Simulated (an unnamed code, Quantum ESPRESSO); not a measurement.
**Os (001), hcp: a film clamped to its substrate**

A thin film takes the in-plane lattice of its substrate and is free along the normal. How do the free axis and the stress follow the misfit? The strained cell has c along the film normal; unstrained it is a = 2.7274 Å, b = 2.7274 Å, c = 4.3126 Å, α = 90.00°, β = 90.00°, γ = 120.00°, with 2 atoms.

Calculated with the unnamed code, PBEsol, PAW files of the set soft_1, cutoff 600 eV, Fermi–Dirac smearing 0.05 eV, k-mesh 18×18×10, no spin polarisation, no spin-orbit coupling.

Relaxed positions at 0 %:

```csv
atom,x,y,z
Os,0.3333,0.6667,0.7500
Os,0.6667,0.3333,0.2500
```

| ε∥ (%) | a (Å) | c (Å) | ε⊥ (%) | σ (GPa, tension positive) |
| --- | --- | --- | --- | --- |
| −3 | 2.6455 | 4.3807 | 1.579 | −32.95 |
| −2 | 2.6728 | 4.3591 | 1.078 | −20.44 |
| 0 | 2.7274 | 4.3126 | 0.000 | 0.00 |
| 1 | 2.7546 | 4.2876 | −0.582 | 8.20 |
| 2 | 2.7819 | 4.2623 | −1.168 | 15.40 |
| 3 | 2.8092 | 4.2387 | −1.715 | 21.95 |

**Question.** A film of this kind shows the reflection with d = c/4 at 2θ = 90.552° (Cu Kα1, λ = 1.5406 Å). What are its in-plane strain and stress?

Least squares with y = y0 + y1 ε + y2 ε² (ε in %) gives ε⊥ = −0.014 + (−0.5532) ε + (−0.0063) ε² and σ = −0.13 + (9.086) ε + (−0.597) ε² GPa. The linear terms put the ratio of free to applied strain at −0.553 and the biaxial modulus at 909 GPa.

Bragg's law gives c = 4λ/(2 sin θ) = 4.3366 Å, so ε⊥ = 0.556 %. Solving the quadratic for the root near zero gives ε∥ = −1.04 % and σ = −10.26 GPa. The run was made at −1 % and its stress is −9.48 GPa.

With c as the unique axis, zero normal stress gives ε⊥/ε∥ = −2C13/C33 for relaxed atoms, so 2C13/C33 is about 0.55.

The negative ε² term means that the crystal stiffens in compression and softens in tension.

The same fit over all rows at other levels or in other programs gives the strain ratio = −0.555 with PBEsol (Quantum ESPRESSO, GBRV).

Wall times in the study that this comes from, which may hold more runs than are used here (cell relaxation, PBEsol, Os, 2 atoms, k-mesh 18×18×10), on shared hosts:

| program | cutoff | hardware | runs | wall time |
| --- | --- | --- | --- | --- |
| unnamed code | 600 eV | 4 threads of Arm Neoverse N1 | 8 | 7.9 to 17 s each |

[Logs are printed without paths, hosts, clocks, repeated set-up lines and the standing remarks that a program may print on its own settings, such as how far it seeks lower states.]

[This study's Quantum ESPRESSO runs used version 7.5.]
